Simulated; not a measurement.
# Cl2 molecule: relaxation for a chemical potential

Wanted: Cl2 molecule at rest, in the settings of the defect cells.

Main program and level: unnamed code; plane-wave PAW DFT, PBEsol; relaxation of a reference phase for chemical potentials; PAW set soft_1.

The cell holds 2 atoms: 2 Cl. Its edges and angles: a = 12.000 Å, b = 12.500 Å, c = 13.000 Å, α = 90.0°, β = 90.0°, γ = 90.0°. Vacuum lies along a, b and c.

Coordinates:

```cif
data_structure
_symmetry_space_group_name_H-M 'P 1'
_symmetry_Int_Tables_number 1
_cell_length_a 12.0000
_cell_length_b 12.5000
_cell_length_c 13.0000
_cell_angle_alpha 90.000
_cell_angle_beta 90.000
_cell_angle_gamma 90.000
_cell_volume 1950.00
loop_
_atom_site_label
_atom_site_type_symbol
_atom_site_fract_x
_atom_site_fract_y
_atom_site_fract_z
_atom_site_occupancy
Cl1 Cl 0.45000 0.47000 0.42308 1
Cl2 Cl 0.45000 0.47000 0.57692 1
```

```yaml
bond_length: 1.989 Å
```

**Reading.** From the first step to the last the energy fell by 0.001 eV, and the largest move was 0.005 Å (Cl1 and 1 other atom alike). The energy per atom is on the program's own zero and has a meaning only in differences between runs alike.

Q: Write an input and a launch command for the first run that leads to these results.

One input that does so (others would too):

Input file Cl.pbesol/input.yaml:

```yaml
crystal:
  lattice:
    - [12.0, 0.0, 0.0]
    - [0.0, 12.5, 0.0]
    - [0.0, 0.0, 13.0]
  atoms:
    - { symbol: Cl, position: [0.45, 0.47, 0.4230769231] }
    - { symbol: Cl, position: [0.45, 0.47, 0.5769230769] }
basis:
  ecutwfc: 420
  xc_grid: 2
hamiltonian:
  xc: pbesol
  pseudopotentials: { kind: paw, paw: { folder: soft_1 }, xc_functional: pbe }
kpoints:
  mp_grid: { grid: [1, 1, 1] }
scf:
  occupations: { method: fixed }
  max_iter: 150
output:
  forces: true
relax:
  f_tol: 0.01
  max_steps: 60
checkpoint:
  write: "../Cl.pbesol.run"
  compress: false
  write_wavefunctions: false
  write_every: 100000
```

Command:

```
$ dft run input.yaml --threads 4 --pin off --max-ram 13189MiB --backend cpu --events-out ev --progress --plain --runs-dir out
```

Measured cost: 2.6 s on 4 threads of Arm Neoverse V2, shared host (relaxation of atoms, PBEsol, Cl, 2 atoms, k-mesh 1×1×1, cutoff 420 eV).

[Logs are printed without paths, hosts, clocks, repeated set-up lines and the standing remarks that a program may print on its own settings, such as how far it seeks lower states.]

[Elemental Th, Pa, Ac and Ra were run at their measured lattice, without relaxation.]

[Hosts, paths, dates, database ids (printed as entryN), source tags and the programs' standing remarks are cut or masked in the printed files.]
